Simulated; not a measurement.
# SnO2 (2H monolayer): band gap by G0W0 on HSE06

Wanted: the gap of SnO2 (2H monolayer) with a many-body correction, and the time that it takes.

Main program and level: unnamed code; HSE06, then G0W0 on it, plane waves, PAW.

### Step 1. The structure

The cell holds 3 atoms: 1 Sn and 2 O. Cell: a = 3.063 Å, b = 3.063 Å, c = 28.100 Å, α = 90.0°, β = 90.0°, γ = 120.0°. Vacuum lies along c.

The structure was relaxed with PBEsol. The runs that relaxed it are not among those shown. The Coulomb interaction is cut off across the vacuum.

The logs state that the PAW files were generated under PBE.

### Step 2. The starting point: HSE06

HSE06 mixes in a quarter of exact exchange at short range.

This step: DFT, HSE06, plane waves, PAW; PAW set soft_1.

File input.yaml:

```yaml
crystal:
  lattice:
    - [3.0633657874, 0.0, 0.0]
    - [-1.5316828937, 2.652952593, 0.0]
    - [0.0, 0.0, 28.1]
  atoms:
    - { symbol: Sn, position: [0.3333333333, 0.6666666667, 0.5] }
    - { symbol: O, position: [0.6666666667, 0.3333333333, 0.5434533073] }
    - { symbol: O, position: [0.6666666667, 0.3333333333, 0.4565466927] }
  periodic: [true, true, false]
kpoints:
  mp_grid: { grid: [6, 6, 1] }
  band_path:
    path: [[0.0, 0.0, 0.0], [0.5, 0.0, 0.0], [0.3333333333, 0.3333333333, 0.0]]
    npoints: 1
hamiltonian:
  xc: hse06
  pseudopotentials: { kind: paw, paw: { folder: soft_1 } }
scf:
  occupations: { method: fixed }
  n_extra_bands: 5
  convergence: { dr2_threshold: 1.0e-10 }
output:
  eigenvalues: true
```

Run with:

```bash
$ dft run input.yaml --threads 8 --pin off --max-ram 17510MiB --backend cpu --events-out ev --progress --plain --runs-dir out
```

Numbers of over 12 decimals in the logs are rounded to 6 here.

Log:

```text
scf.n_extra_bands = 5 over 13 filled bands (N_el = 26.0): the run solves 18 bands
Engine: dft, aarch64-unknown-linux-gnu
Pseudopotentials: kind: paw
Pseudopotential: Sn, paw, valence charge 14, recommended cutoff 420 eV (normal), soft_1/Sn.paw
Pseudopotential: O, paw, valence charge 6, recommended cutoff 420 eV (normal), soft_1/O.paw
Functional definition: HSE06
  parameter a = 0.25
  parameter omega = 0.11/bohr
  exchange = pbe_x - a*pbe_x_sr(omega) + a*exact_x_sr(omega)
  correlation = pbe_c
davidson cushion auto → on  (no smearing: the cushion is to keep the highest requested band from converging to the state above it; pin scf.eigensolver.cushion to override)
Crystal: 3 atoms, lattice volume = 228.368 Å³
Basis set: ecut = 420 eV, 4437 PW (Γ)
Bands: 18, of which v1, the nominal top of the filled ones, is band 13 counted from 1 (12 counted from 0)
Symmetry: 12 space group operations
Space group: P-6m2 (ITA 187), of the structure as read, at distance tolerance 6.1e-5 Å
k-points: 7 of 36 (time reversal used)
Non-local potential: Sn, projectors of the file, l = 0: 2, l = 1: 2, l = 2: 2, l = 3: 1
Non-local potential: O, projectors of the file, l = 0: 2, l = 1: 2, l = 2: 1
PAW form: soft (Blöchl's): semilocal exchange-correlation on the pseudo side does not see the compensation charge
PAW frozen core: Sn, regenerated for the run's functional, and the local potential with it (the file was generated under x = pbe(κ = 0.804, μ = 0.219515), c = pbe(β = 0.066725))
PAW frozen core: O, regenerated for the run's functional, and the local potential with it (the file was generated under x = pbe(κ = 0.804, μ = 0.219515), c = pbe(β = 0.066725))
PAW one-centre angular grid: Sn, 590 points (default); XC on 64 Gauss nodes
PAW one-centre angular grid: O, 110 points (default); XC on 96 Gauss nodes
Initial density: superposition of atomic densities (neutral atoms: chi_scale 0, normalization atom)
Initial wavefunctions: pseudopotential atomic-orbital guess
Functional: x = pbe(κ = 0.804, μ = 0.219515), c = pbe(β = 0.066725), warm-up for x = pbe(κ = 0.804, μ = 0.219515) + 0.25 (exact − pbe) at short range (hse, ω = 0.207870 Å⁻¹), c = pbe(β = 0.066725); HSE06 as pw.x's `hse` composes it (authors' and Libxc's form: `xc: wpbeh`)
iter 1 solved again at ethr=4.32e-2 eV; its pass at ethr=1.00e-1 eV (dr2=1.12e1 eV) is discarded
SCF iter   1: F=—  HF=-7160.073114 eV  |F-HF|=—  |Δ(HF+E_count)|=         —  Δρ=6.43e-2  dr2=1.12e1  ethr=4.32e-2  ⟨swp⟩=4.1  Hψ=724  notcnv=0
preconditioner: auto → none  [insulator: Δε(μ)=2.566 eV  Ē_g=19.749 eV  n_scr=16 (ndim 8)  ℏωp=12.5 eV  f_vac=0.795]
SCF iter   2: F=—  HF=-7158.462536 eV  |F-HF|=—  |Δ(HF+E_count)|=    1.61e0  Δρ=5.33e-2  dr2=5.11e0  ethr=4.29e-2  ⟨swp⟩=4.9  Hψ=376  notcnv=0
iter 3 solved again at ethr=4.29e-4 eV; its pass at ethr=1.97e-2 eV (dr2=1.11e-1 eV) is discarded
SCF iter   3: F=—  HF=-7157.150548 eV  |F-HF|=—  |Δ(HF+E_count)|=    1.31e0  Δρ=1.02e-2  dr2=1.13e-1  ethr=4.29e-4  ⟨swp⟩=4.7  Hψ=672  notcnv=0  defer=11
SCF iter   4: F=—  HF=-7157.137882 eV  |F-HF|=—  |Δ(HF+E_count)|=   1.27e-2  Δρ=1.28e-3  dr2=4.41e-3  ethr=4.29e-4  ⟨swp⟩=3.7  Hψ=312  notcnv=0  defer=4
SCF iter   5: F=—  HF=-7157.136520 eV  |F-HF|=—  |Δ(HF+E_count)|=   1.36e-3  Δρ=4.59e-4  dr2=3.97e-4  ethr=1.70e-5  ⟨swp⟩=5.3  Hψ=391  notcnv=0  defer=6
SCF iter   6: F=—  HF=-7157.136459 eV  |F-HF|=—  |Δ(HF+E_count)|=   6.15e-5  Δρ=1.71e-4  dr2=6.61e-5  ethr=1.53e-6  ⟨swp⟩=4.7  Hψ=411  notcnv=0  defer=5
SCF iter   7: F=-7157.136431 eV  HF=-7157.136434 eV  |F-HF|=3.13e-6  |Δ(HF+E_count)|=   2.50e-5  Δρ=5.40e-5  dr2=6.48e-6  ethr=2.54e-7  ⟨swp⟩=3.9  Hψ=344  notcnv=0  defer=6
SCF 1 stopped early in 7 iterations: F = -7157.136431 eV  dr2 = 6.48e-6
  greatest PAW one-centre occupation: 0.994 electrons in one spin orbital (limit 2), on the Sn atom at site 0 (counted from 0), in its partial waves of l = 2
Initial density: handed on by an earlier stage of this run
Initial wavefunctions: those handed on with the density
Functional: x = pbe(κ = 0.804, μ = 0.219515) + 0.25 (exact − pbe) at short range (hse, ω = 0.207870 Å⁻¹), c = pbe(β = 0.066725); HSE06 as pw.x's `hse` composes it (authors' and Libxc's form: `xc: wpbeh`)
Exchange kernel: α = 0.2500, screened, ω = 0.2079 Å⁻¹, Wigner–Seitz truncation, v(0) = 1043.4080 eV·Å³, q-mesh 6×6×1, nearest image of the exchange supercell L = 18.38 Å, pair-density grid 15×15×135, without the augmentation charges, whose exchange is taken in its separable form by FFT convolution over the k-point mesh (sized by the pseudopotential files, 18×18×192 at the most), smooth part of the exact exchange by density-matrix convolution
Frozen-core exchange: fock
SCF iter   1: F=—  HF=-7160.486339 eV  |F-HF|=—  |Δ(HF+E_count)|=         —  Δρ=4.40e-3  dr2=5.21e-2  ethr=2.49e-7  ⟨swp⟩=14.9  Hψ=890  notcnv=0
preconditioner: auto → none  [insulator: Δε(μ)=2.096 eV  Ē_g=22.132 eV  n_scr=16 (ndim 8)  ℏωp=12.5 eV  f_vac=0.807]
[...]
SCF iter   3: F=—  HF=-7160.482332 eV  |F-HF|=—  |Δ(HF+E_count)|=   1.37e-2  Δρ=4.86e-4  dr2=5.03e-4  ethr=2.49e-7  ⟨swp⟩=6.1  Hψ=581  notcnv=0  defer=7
SCF iter   4: F=—  HF=-7160.482216 eV  |F-HF|=—  |Δ(HF+E_count)|=   1.16e-4  Δρ=1.03e-4  dr2=3.87e-5  ethr=2.49e-7  ⟨swp⟩=4.3  Hψ=429  notcnv=0
SCF iter   5: F=-7160.482368 eV  HF=-7160.482371 eV  |F-HF|=2.46e-6  |Δ(HF+E_count)|=   1.55e-4  Δρ=7.32e-5  dr2=4.81e-6  ethr=9.24e-8  ⟨swp⟩=5.1  Hψ=473  notcnv=0
SCF 2 stopped early in 5 iterations: F = -7160.482368 eV  dr2 = 4.81e-6
  greatest PAW one-centre occupation: 0.995 electrons in one spin orbital (limit 2), on the Sn atom at site 0 (counted from 0), in its partial waves of l = 2
hybrid outer 1: dexx = +1.502e-2 eV, tail = 5.10e-5 eV
Exchange kernel: α = 0.2500, screened, ω = 0.2079 Å⁻¹, Wigner–Seitz truncation, v(0) = 1043.4080 eV·Å³, q-mesh 6×6×1, nearest image of the exchange supercell L = 18.38 Å, pair-density grid 15×15×135, without the augmentation charges, whose exchange is taken in its separable form by FFT convolution over the k-point mesh (sized by the pseudopotential files, 18×18×192 at the most), smooth part of the exact exchange by density-matrix convolution
Frozen-core exchange: fock
SCF iter   1: F=—  HF=-7160.481998 eV  |F-HF|=—  |Δ(HF+E_count)|=         —  Δρ=3.05e-5  dr2=9.92e-7  ethr=9.81e-7  ⟨swp⟩=2.9  Hψ=296  notcnv=0
preconditioner: auto → none  [insulator: Δε(μ)=2.028 eV  Ē_g=22.201 eV  n_scr=16 (ndim 8)  ℏωp=12.5 eV  f_vac=0.809]
SCF iter   2: F=—  HF=-7160.481999 eV  |F-HF|=—  |Δ(HF+E_count)|=   1.27e-6  Δρ=1.31e-5  dr2=1.69e-7  ethr=3.51e-9  ⟨swp⟩=6.4  Hψ=555  notcnv=0  defer=2
SCF iter   3: F=—  HF=-7160.481999 eV  |F-HF|=—  |Δ(HF+E_count)|=   3.80e-8  Δρ=5.77e-6  dr2=2.82e-8  ethr=5.46e-10  ⟨swp⟩=3.9  Hψ=313  notcnv=0  defer=2
SCF iter   4: F=—  HF=-7160.481999 eV  |F-HF|=—  |Δ(HF+E_count)|=   8.77e-8  Δρ=2.14e-6  dr2=5.14e-9  ethr=8.04e-11  ⟨swp⟩=5.4  Hψ=481  notcnv=0  defer=2
iter 5 solved again at ethr=1.00e-12 eV; its pass at ethr=1.84e-11 eV (dr2=1.15e-10 eV) is discarded
SCF iter   5: F=—  HF=-7160.481999 eV  |F-HF|=—  |Δ(HF+E_count)|=   1.50e-9  Δρ=3.09e-7  dr2=1.73e-10  ethr=1.00e-12  ⟨swp⟩=5.3  Hψ=676  notcnv=0
SCF iter   6: F=-7160.481999 eV  HF=-7160.481999 eV  |F-HF|=2.00e-11  |Δ(HF+E_count)|=  9.44e-10  Δρ=1.88e-7  dr2=3.24e-11  ethr=1.00e-12  ⟨swp⟩=7.0  Hψ=451  notcnv=0
SCF 3 converged in 6 iterations: F = -7160.481999 eV  dr2 = 3.24e-11
hybrid outer 2: dexx = +6.192e-7 eV, tail = 1.10e-8 eV, Δε = 2.78e-3 eV (about 5.51e-5 eV left of the loop's levels)
NSCF: frozen V_eff on 3 k-points
hybrid SCF converged: 2 outer / 11 inner (+7 warm-up), last move |dexx| = 6.19e-7 eV, tail = 1.10e-8 eV
Stability not checked: this state was not tested for a lower state beside it, because the functional holds exact exchange (a hybrid, or Hartree-Fock), whose exchange loop this test does not read (fock_operator; see scf.lower_state_search)
Free energy (F): -7160.481999 eV
Frozen-core exchange: fock
Harris-Foulkes:  -7160.481999 eV  (|F-HF|=2.00e-11)
Internal energy: -7160.481999 eV  (E = F + TS)
E sigma→0 (E₀):  -7160.481999 eV
Fermi energy:    -9.758347 eV
--- Per-component energies (eV) ---
  E_band       = -582.072355
  E_kinetic    = 506.414475
  E_local      = -46086.512946  (includes V_loc(G=0)·N_el)
  E_nonlocal   = 244.127619
  E_hartree    = 22740.828660
  E_xc         = -214.855061
  E_vxc        = -209.001056  (∫ρ·V_xc dr)
  E_exx        = -74.913049  (= α·E_x^exact, valence–valence)
  E_paw        = -4679.385935  (= ΣΔE_a)
  E_vpaw       = -368.932881  (= ΣTr[D̂ρ^β])
  E_aug_tail   = 0.001705  (compensation charges beyond the density's cutoff)
  E_ewald      = 20403.606976
  E_core_change = 0.205557  (= ΣΔE_core)
  E_smearing   = -0.000000  (= −TS)
  E_closure    = -0.000000  (closes the sum)
  Σ components = -7160.481999   (vs F -7160.481999, Δ=9.09e-13)
--- Band table (eV; the first three rows and the last of 7) ---
  k-point 0: bands = [... 9 lower, -11.0136, -10.5195, -10.4372, -10.4372, -7.7304, -2.1718, -0.1990, 0.0056, ... 1 higher]
  k-point 1: bands = [... 9 lower, -11.4336, -11.4066, -10.4891, -10.3445, -6.3978, -0.9206, 0.2641, 0.6209, ... 1 higher]
  k-point 2: bands = [... 9 lower, -12.9641, -12.1417, -10.5895, -10.0050, -4.8704, -2.1896, 1.1022, 2.0013, ... 1 higher]
  k-point 6: bands = [... 9 lower, -13.1717, -13.0747, -11.7167, -9.7583, -3.2311, -2.9263, 2.3601, 3.0702, ... 1 higher]
  the weakly bound empty levels are not read free of the cell's end (exact_exchange)
```

It took 13 s on 8 threads of Arm Neoverse V2, shared host; peak memory 2.4 GiB; 87 s of CPU time.

This step gave:

| Property | Result |
| --- | --- |
| gap | 2.028 eV |
| valence top at | K |
| conduction bottom at | Γ |
| least direct gap | 2.707 eV |
| cell height | 28.10 Å |
| thickness between outer atoms | 2.442 Å |
| ionisation potential (top face) | 9.758 eV |
| electron affinity (top face) | 7.730 eV |
| exact-exchange fraction | 0.25 |

Over mesh and listed points the gap is 2.028 eV, from k = (0.333, 0.333, 0.000) to k = Γ. The least direct gap found is 2.707 eV, at k = Γ. The program's warnings for this run: metallic iterate.

(Continued in part 2 of 2.)

[Paths, hosts, dates, memory and timing lines, banners, echoed tables and standing remarks are left out of the program output.]

[Logs are printed without paths, hosts, clocks, repeated set-up lines and the standing remarks that a program may print on its own settings, such as how far it seeks lower states.]

[Runs of the session that timed out or met a known fault of the program may be left out.]

[Cells called generated may have been cut or substituted from an entry of the Crystallography Open Database or the Materials Project.]

[Hosts, paths, dates, database ids (printed as entryN), source tags and the programs' standing remarks are cut or masked in the printed files.]
